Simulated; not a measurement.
**Lattice dynamics of CSeO (built on the sites of a database entry of CSO)**

Aim: the vibrations of CSeO (built on the sites of a database entry of CSO), their spectra, and whether the structure is stable.

Calculated with an electronic-structure code; DFT PBEsol, scalar-relativistic, plane waves, norm-conserving pseudopotentials.

The structure was built from a prototype and need not be the compound's stable phase.

## 1. Starting point

The structure is trigonal, space group R3m (No. 160). The conventional cell has a = 7.069 Å, b = 7.069 Å, c = 6.514 Å, α = 90.00°, β = 90.00°, γ = 120.00°. Nearest to C lie 1 O at 1.26 Å and 1 Se at 1.67 Å. Nearest to Se lie 1 C at 1.67 Å. Nearest to O lie 1 C at 1.26 Å. Farther neighbours and most contacts between anions are not listed.

## 2. Coarse relaxation

A rough relaxation comes first, because large forces or stress need no tight tolerances yet.

Input file input.yaml:

```yaml
crystal:
  lattice:
    - [3.53468, 2.04075, 2.17138]
    - [-3.53468, 2.04075, 2.17138]
    - [0.0, -4.0815, 2.17138]
  atoms:
    - { symbol: C, position: [0.797703, 0.797703, 0.797703] }
    - { symbol: Se, position: [0.541004, 0.541004, 0.541004] }
    - { symbol: O, position: [0.991493, 0.991493, 0.991493] }
kpoints:
  mp_grid: { grid: [6, 6, 6] }
hamiltonian:
  xc: pbesol
  pseudopotentials: { kind: nc }
scf:
  occupations: { method: gaussian, width: 0.1 }
output:
  forces: true
  stress: true
  eigenvalues: true
relax:
  adjacent_minimum: "off"
  f_tol: 0.05
  max_steps: 80
  cell: { stress_tol: 0.5 }
```

Started as:

```bash
> dft run input.yaml --threads 4 --pin off --max-ram 7168MiB --backend cpu --events-out ev --progress --plain --runs-dir out
```

Numbers of over 12 decimals in the logs are rounded to 6 here.

Output:

```text
The last accepted step is kept in <dir> (removed where the run ends without a failure and the disk answers)
Engine: dft, aarch64-unknown-linux-gnu
Pseudopotentials: kind: nc
Pseudopotential: C, nc, valence charge 4, recommended cutoff 1115.666836 eV (normal), C.nc.paw (PseudoDojo's, or run here from an input of PseudoDojo's: the run reads no file of this project's for it)
[...]
F+E_penalty+E_count = -3906.10097525 eV   max|allowed force component| = 4.331e-2 eV/Å   (the final SCF, on the basis selected at the relaxed cell)
  cell:  # Å, volume = 83.2218 Å³
    - [3.443324, 1.988004, 2.026239]
    - [-3.443324, 1.988004, 2.026239]
    - [-2.934560873360896e-17, -3.976009, 2.026239]
  atoms:
    - { symbol: C, position: [0.806624, 0.806624, 0.806624] }
    - { symbol: Se, position: [0.525338, 0.525338, 0.525338] }
    - { symbol: O, position: [0.998239, 0.998239, 0.998239] }
[key lines of the parts left out:]
SCF converged after 5 iterations
Free energy (F): -3906.100975 eV
Fermi energy:    1.841589 eV
P = ⅓ Tr σ = -0.1595 GPa (-1.595 kbar)
```

The job ended after 37 s (4 threads of Arm Neoverse V2, shared host; peak memory 0.65 GiB; 2.4 min of CPU time).

Relaxation path:

```csv
step,energy less that of the first step (eV),largest force component (eV/Å),pressure (GPa),volume (Å³)
1,0.0000,7.4359,-4.01,93.98
2,-0.3409,2.9214,-0.97,91.98
3,-0.3773,0.9513,0.68,90.20
4,-0.3843,0.0410,-0.25,88.96
5,-0.3872,0.0818,-0.28,87.08
6,-0.3900,0.3303,0.54,79.68
7,-0.3915,0.0436,-0.15,83.22
8*,-0.3911,0.0433,-0.16,83.22
```

Relaxation steps marked * repeat the geometry before them on a plane-wave basis chosen anew for their cell, so energy and pressure can jump there.

The run keeps the 6 symmetry operations that it works with, so distortions that break them were not tested.

```csv
"conventional cell, symmetrised",before,after,change
a (Å),7.069,6.887,-2.6 %
b (Å),7.069,6.887,-2.6 %
c (Å),6.514,6.079,-6.7 %
volume (Å³/atom),31.33,27.74,-11.4 %
```

The atoms that moved most (Å, as changes of fractional coordinates times the final cell):

```csv
atom,dx,dy,dz,length
Se2,0.000,0.000,-0.095,0.095
C1,0.000,0.000,0.054,0.054
O3,0.000,0.000,0.041,0.041
```

The relaxed structure:

```
C Se O
1.0
     3.44332    1.98800    2.02624
    -3.44332    1.98800    2.02624
     0.00000   -3.97601    2.02624
C Se O
1 1 1
Direct
  0.80662 0.80662 0.80662
  0.52534 0.52534 0.52534
  0.99824 0.99824 0.99824
```

Numbers from this step:

```
pressure           : -0.1595 GPa
gap on the k-mesh  : 4.194 eV
volume per atom    : 27.74 Å³
direct gap on mesh : 4.293 eV
```

In this step the volume went from 31.33 to 27.74 Å³/atom.

## 3. Relaxation

The cell and atoms are relaxed, since residual forces and stress would shift the frequencies.

Input file input.yaml:

```yaml
crystal:
  lattice:
    - [3.4433244328, 1.9880042882, 2.0262389584]
    - [-3.4433244328, 1.9880042882, 2.0262389584]
    - [0.0, -3.9760085764, 2.0262389584]
  atoms:
    - { symbol: C, position: [0.8066238301, 0.8066238301, 0.8066238301] }
    - { symbol: Se, position: [0.5253375738, 0.5253375738, 0.5253375738] }
    - { symbol: O, position: [0.9982385961, 0.9982385961, 0.9982385961] }
kpoints:
  mp_grid: { grid: [6, 6, 6] }
hamiltonian:
  xc: pbesol
  pseudopotentials: { kind: nc }
scf:
  occupations: { method: gaussian, width: 0.02 }
output:
  forces: true
  stress: true
  eigenvalues: true
  write_density: true
  write_potential: true
  elf: true
  volumetric_format: npy
relax:
  adjacent_minimum: "off"
  f_tol: 0.005
  max_steps: 80
  cell: { stress_tol: 0.05 }
```

Output:

```text
[...]
Crystal: 3 atoms, lattice volume = 83.222 Å³
Basis set: ecut = 1170.089609 eV, 7553 PW (Γ), exchange–correlation on 100×100×100 points (8 copies of the dense FFT grid, shifted against one another)
Bands: 17, of which v1, the nominal top of the filled ones, is band 13 counted from 1 (12 counted from 0)
Symmetry: 6 space group operations
[...]
k-points: 32 of 216 (time reversal used)
[...]
SCF iter   1: F=—  HF=-3907.100208 eV  |F-HF|=—  |Δ(HF+E_count)|=         —  Δρ=6.00e-2  dr2=3.09e0  ethr=3.10e-3  ⟨swp⟩=6.1  Hψ=3448  notcnv=0
[...]
SCF iter   9: F=-3906.100975 eV  HF=-3906.100975 eV  |F-HF|=1.43e-9  |Δ(HF+E_count)|=   4.23e-8  Δρ=2.21e-6  dr2=3.99e-9  ethr=3.85e-10  ⟨swp⟩=11.1  Hψ=3916  notcnv=0
SCF 1 converged in 9 iterations: F = -3906.100975 eV  dr2 = 3.99e-9
relax step   1: F+E_penalty+E_count = -3906.10097525 eV  Δ(F+E_penalty+E_count) = +0.000e0 eV  max|allowed force component| = 4.325e-2 eV/Å  Δτ_max = 0.0000 Å  P = -0.159 GPa  Ω = 83.222 Å³  (9 SCF iters, dr2 threshold 1.00e-7 eV, accepted)
Crystal: 3 atoms, lattice volume = 82.483 Å³
Basis set: ecut = 1170.089609 eV, 7541 PW (Γ), exchange–correlation on 100×100×100 points (8 copies of the dense FFT grid, shifted against one another)
[...]
SCF iter   6: F=-3906.101527 eV  HF=-3906.101527 eV  |F-HF|=8.74e-10  |Δ(HF+E_count)|=   7.15e-8  Δρ=6.68e-6  dr2=1.46e-8  ethr=7.21e-10  ⟨swp⟩=10.4  Hψ=3787  notcnv=0
SCF 2 converged in 6 iterations: F = -3906.101527 eV  dr2 = 1.46e-8
relax step   2: F+E_penalty+E_count = -3906.10152677 eV  Δ(F+E_penalty+E_count) = -5.515e-4 eV  max|allowed force component| = 3.580e-3 eV/Å  Δτ_max = 0.0048 Å  P = -0.099 GPa  Ω = 82.483 Å³  energy of the carried Pulay correction = +6.371e-5 eV  (6 SCF iters, dr2 threshold 1.87e-7 eV, accepted)
Crystal: 3 atoms, lattice volume = 79.053 Å³
Basis set: ecut = 1170.089609 eV, 7181 PW (Γ), exchange–correlation on 100×100×100 points (8 copies of the dense FFT grid, shifted against one another)
[...]
SCF iter   8: F=-3906.102815 eV  HF=-3906.102815 eV  |F-HF|=3.98e-9  |Δ(HF+E_count)|=   1.98e-8  Δρ=3.83e-6  dr2=6.25e-9  ethr=1.10e-10  ⟨swp⟩=10.9  Hψ=4215  notcnv=0
SCF 3 converged in 8 iterations: F = -3906.102815 eV  dr2 = 6.25e-9
relax step   3: F+E_penalty+E_count = -3906.10281461 eV  Δ(F+E_penalty+E_count) = -1.288e-3 eV  max|allowed force component| = 6.931e-2 eV/Å  Δτ_max = 0.0199 Å  P = +0.093 GPa  Ω = 79.053 Å³  energy of the carried Pulay correction = +3.672e-4 eV  (8 SCF iters, dr2 threshold 2.87e-8 eV, accepted)
[...]
relax step   4: F+E_penalty+E_count = -3906.10305940 eV  Δ(F+E_penalty+E_count) = -2.448e-4 eV  max|allowed force component| = 2.483e-2 eV/Å  Δτ_max = 0.0030 Å  P = +0.032 GPa  Ω = 78.947 Å³  energy of the carried Pulay correction = +3.768e-4 eV  (5 SCF iters, dr2 threshold 3.00e-7 eV, accepted)
[...]
relax step   5: F+E_penalty+E_count = -3906.10361317 eV  Δ(F+E_penalty+E_count) = -5.538e-4 eV  max|allowed force component| = 3.945e-2 eV/Å  Δτ_max = 0.0064 Å  P = -0.039 GPa  Ω = 77.472 Å³  energy of the carried Pulay correction = +5.114e-4 eV  (7 SCF iters, dr2 threshold 9.01e-8 eV, accepted)
[...]
relax step   6: F+E_penalty+E_count = -3906.10363750 eV  Δ(F+E_penalty+E_count) = -2.433e-5 eV  max|allowed force component| = 1.108e-2 eV/Å  Δτ_max = 0.0018 Å  P = -0.012 GPa  Ω = 77.377 Å³  energy of the carried Pulay correction = +5.202e-4 eV  (5 SCF iters, dr2 threshold 9.73e-8 eV, accepted)
[...]
relax step   7: F+E_penalty+E_count = -3906.10363852 eV  Δ(F+E_penalty+E_count) = -1.024e-6 eV  max|allowed force component| = 7.655e-4 eV/Å  Δτ_max = 0.0002 Å  P = -0.001 GPa  Ω = 77.374 Å³  energy of the carried Pulay correction = +5.204e-4 eV  (5 SCF iters, dr2 threshold 7.67e-9 eV, accepted)
[...]
SCF iter   7: F=-3906.103347 eV  HF=-3906.103347 eV  |F-HF|=8.19e-12  |Δ(HF+E_count)|=  1.82e-12  Δρ=1.03e-7  dr2=1.61e-12  ethr=1.00e-12  ⟨swp⟩=7.0  Hψ=2580  notcnv=0
SCF 8 converged in 7 iterations: F = -3906.103347 eV  dr2 = 1.61e-12
relax step   8: F+E_penalty+E_count = -3906.10334696 eV  Δ(F+E_penalty+E_count) = +2.916e-4 eV  max|allowed force component| = 7.570e-4 eV/Å  Δτ_max = 0.0000 Å  P = -0.009 GPa  Ω = 77.374 Å³  stress off target by 9.54e-3 GPa  SCF on the basis re-selected at this cell (its energy is not comparable with the rows above)  (7 SCF iters)
[...]
SCF converged after 7 iterations
Free energy (F): -3906.103347 eV
[...]
Internal energy: -3906.103347 eV  (E = F + TS)
E sigma→0 (E₀):  -3906.103347 eV
Fermi energy:    2.339115 eV
[...]
--- Forces (eV/Å), atoms counted from 1 ---
  atom   1  C     -0.00000000     0.00000000     0.00075239
  atom   2  Se     0.00000000     0.00000000     0.00000489
  atom   3  O      0.00000000     0.00000000    -0.00075685
  max |Σ_I F_I| component: 4.31e-7 eV/Å
--- Stress (GPa, compression-positive) ---
       -0.009536      -0.000000       0.000000
       -0.000000      -0.009536       0.000000
        0.000000       0.000000      -0.009051
  P = ⅓ Tr σ = -0.0094 GPa (-0.094 kbar)
--- Band table (eV; the first three rows and the last of 32) ---
  k-point 0: bands = [... 9 lower, -4.6034, -4.1062, 0.1804, 0.1804, 4.4033, 4.4033, 4.9481, 7.8066]
  k-point 1: bands = [... 9 lower, -4.6056, -4.2640, 0.0015, 0.2082, 4.4641, 4.5355, 5.4719, 7.8137]
  k-point 2: bands = [... 9 lower, -4.6100, -4.5440, -0.2955, 0.2650, 4.5903, 4.8813, 6.5423, 7.8659]
  k-point 31: bands = [... 9 lower, -4.8783, -4.8206, -0.5342, -0.5342, 5.2658, 5.2658, 6.6212, 8.9907]
--- Relaxed structure (7 steps of the walk, 7 accepted, 1 SCFs on fresh bases) ---
[...]
cell:  # Å, volume = 77.3744 Å³
    - [3.334891, 1.925400, 2.008368]
    - [-3.334891, 1.925400, 2.008368]
    - [0, -3.850801, 2.008368]
  atoms:
    - { symbol: C, position: [0.806892, 0.806892, 0.806892] }
    - { symbol: Se, position: [0.523164, 0.523164, 0.523164] }
    - { symbol: O, position: [1.000144, 1.000144, 1.000144] }
```

It took 32 s on 4 threads; peak memory 0.61 GiB; 2.1 min of CPU time.

The steps of the relaxation:

```csv
step,energy less that of the first step (eV),largest force component (eV/Å),pressure (GPa),volume (Å³)
1,0.0000,0.0433,-0.16,83.22
2,-0.0006,0.0036,-0.10,82.48
3,-0.0018,0.0693,0.09,79.05
4,-0.0021,0.0248,0.03,78.95
5,-0.0026,0.0394,-0.04,77.47
6,-0.0027,0.0111,-0.01,77.38
7,-0.0027,0.0008,0.00,77.37
8*,-0.0024,0.0008,-0.01,77.37
```

Relaxation steps marked * repeat the geometry before them on a plane-wave basis chosen anew for their cell, so energy and pressure can jump there.

Forces are held to the 6 operations that the run works with; a distortion that breaks them can't arise in this run.

```csv
"conventional cell, symmetrised",before,after,change
a (Å),6.887,6.670,-3.1 %
b (Å),6.887,6.670,-3.1 %
c (Å),6.079,6.025,-0.9 %
volume (Å³/atom),27.74,25.79,-7.0 %
```

The atoms that moved most (Å, as changes of fractional coordinates times the final cell):

```csv
atom,dx,dy,dz,length
Se2,0.000,0.000,-0.013,0.013
O3,0.000,0.000,0.011,0.011
```

The relaxed structure:

```xyz
3
Lattice="3.3349 1.9254 2.0084 -3.3349 1.9254 2.0084 0.0000 -3.8508 2.0084" Properties=species:S:1:pos:R:3 pbc="T T T"
C     0.0000    0.0000    4.8616
Se    0.0000    0.0000    3.1521
O     0.0000    0.0000    6.0260
```

Numbers from this step:

```yaml
pressure: -0.009374 GPa
gap_on_the_k_mesh: 4.090 eV
volume_per_atom: 25.79 Å³
direct_gap_on_mesh: 4.223 eV
```

ELF in the ac plane of the conventional cell at fractional y = 0.000, with atoms of C and Se and O within 0.2 Å of it. It is the smooth field of the valence electrons, not physical close to the nuclei.

Ten even steps from '0' (0.00) to '9' (0.87), each cell a mean:
```
6874000000000002687
9863000011110001479
3663000011110001564
2674100000000002674
8985200000000014789
5676410000000025675
4358620000000147733
1459830000000169733
2459830000000169843
3489610000000048953
6787300000000015886
4442000000000001344
0000000000000000000
3210000000000000013
9852000000000000479
9984000000000002799
4885100000000002796
```
Columns run along a (6.7 Å), rows up along c (6.0 Å), edges of the conventional cell, whose origin can differ from the input's. Atoms in or near the plane, at fractional coordinates: C at (0.00, 0.81), Se at (0.00, 0.52), O at (0.00, 0.00).

Valence density in the ac plane of the conventional cell at fractional y = 0.000, with atoms of C and Se and O within 0.2 Å of it. It is the smooth field of the valence electrons, not physical close to the nuclei.

Ten steps, logarithmic in the rise over the least value, from '0' (0 e/Å³) to '9' (13 e/Å³), each cell a mean:
```
8631000000000000257
7531000000000000246
5531000000000000245
5531000000000000245
5431000000000001245
5431000000000001245
9732100000000001358
8952100000000002379
9942100000000001379
8632000000000001247
3321000000000000123
1100000000000000011
0000000000000000000
1100000000000000001
4310000000000000023
7531000000000000146
8741000000000000258
```
Columns run along a (6.7 Å), rows up along c (6.0 Å), edges of the conventional cell, whose origin can differ from the input's. Atoms in or near the plane, at fractional coordinates: C at (0.00, 0.81), Se at (0.00, 0.52), O at (0.00, 0.00).

Electrostatic potential energy in the ac plane of the conventional cell at fractional y = 0.000, with atoms of C and Se and O within 0.2 Å of it. With pseudopotentials it is smooth inside the atoms' cores, unlike the true potential.

Values in eV, 9 rows by 16 columns, each cell a mean:
```
-46 -14   3   6   7   7   7   7   7   7   7   7   6   5  -4 -35
-59 -26   0   5   6   7   7   7   7   7   7   7   6   3 -11 -51
-29 -10   2   5   7   7   7   7   7   7   7   7   6   4  -4 -22
-52 -32  -3   5   7   7   7   7   7   7   7   7   6   1 -19 -47
-60 -42  -6   4   6   7   7   7   7   7   7   7   6   0 -26 -57
-16  -6   2   6   7   7   7   7   7   7   7   7   6   4  -2 -13
  4   5   6   7   7   7   7   7   7   7   7   7   7   6   5   5
  3   5   7   7   7   7   7   6   6   7   7   7   7   7   6   4
-47 -14   5   7   7   7   7   7   7   7   7   7   7   6  -2 -37
```
Columns run along a (6.7 Å; values clipped at the 3rd and 97th percentile), rows up along c (6.0 Å), edges of the conventional cell, whose origin can differ from the input's. Atoms in or near the plane, at fractional coordinates: C at (0.00, 0.81), Se at (0.00, 0.52), O at (0.00, 0.00).

In this step the volume went from 27.74 to 25.79 Å³/atom.

## 4. Relaxing to small forces for the phonons

Phonons need a cell at rest on their own settings, so the relaxation is repeated with tight tolerances on forces and stress on the k mesh and occupations of the first response run.

Input file input.yaml:

```yaml
crystal:
  lattice:
    - [3.3348914292, 1.9254004644, 2.0083679804]
    - [-3.3348914292, 1.9254004644, 2.0083679804]
    - [0.0, -3.8508009288, 2.0083679804]
  atoms:
    - { symbol: C, position: [0.8068918496, 0.8068918496, 0.8068918496] }
    - { symbol: Se, position: [0.5231643836, 0.5231643836, 0.5231643836] }
    - { symbol: O, position: [1.0001437669, 1.0001437669, 1.0001437669] }
kpoints:
  mp_grid: { grid: [6, 6, 6] }
hamiltonian:
  xc: pbesol
  pseudopotentials: { kind: nc }
scf:
  occupations: { method: fixed }
output:
  forces: true
  stress: true
  eigenvalues: true
relax:
  adjacent_minimum: "off"
  f_tol: 0.001
  max_steps: 60
  cell: { stress_tol: 0.01 }
```

Output:

```text
[...]
Crystal: 3 atoms, lattice volume = 77.374 Å³
Basis set: ecut = 1170.089609 eV, 6989 PW (Γ), exchange–correlation on 100×100×100 points (8 copies of the dense FFT grid, shifted against one another)
Bands: 17, of which v1, the nominal top of the filled ones, is band 13 counted from 1 (12 counted from 0)
Symmetry: 6 space group operations
[...]
--- Relaxed structure (1 steps of the walk, 1 accepted, 1 SCFs on fresh bases) ---
[...]
cell:  # Å, volume = 77.3744 Å³
    - [3.334891, 1.925400, 2.0083679804]
    - [-3.334891, 1.925400, 2.0083679804]
    - [0.0, -3.850801, 2.0083679804]
  atoms:
    - { symbol: C, position: [0.806892, 0.806892, 0.806892] }
    - { symbol: Se, position: [0.5231643836, 0.5231643836, 0.5231643836] }
    - { symbol: O, position: [1.000144, 1.000144, 1.000144] }
[key lines of the parts left out:]
SCF converged after 9 iterations
Free energy (F): -3906.103347 eV
Fermi energy:    0.294000 eV
P = ⅓ Tr σ = -0.0094 GPa (-0.094 kbar)
```

It took 8.3 s on 4 threads; peak memory 0.57 GiB.

Little changed from the start: no atom moved by 0.005 Å and no cell edge by 0.1 %.

Numbers from this step:

```
pressure : -0.009375 GPa
```

The largest force component left is 0.76 meV/Å and the pressure is -0.009 GPa, within the tolerances set. The cell now holds 25.79 Å³/atom.

(Continued in part 2 of 3.)

[Logs are printed without paths, hosts, clocks, repeated set-up lines and the standing remarks that a program may print on its own settings, such as how far it seeks lower states.]

[Hosts, paths, dates, database ids (printed as entryN), source tags and the programs' standing remarks are cut or masked in the printed files.]
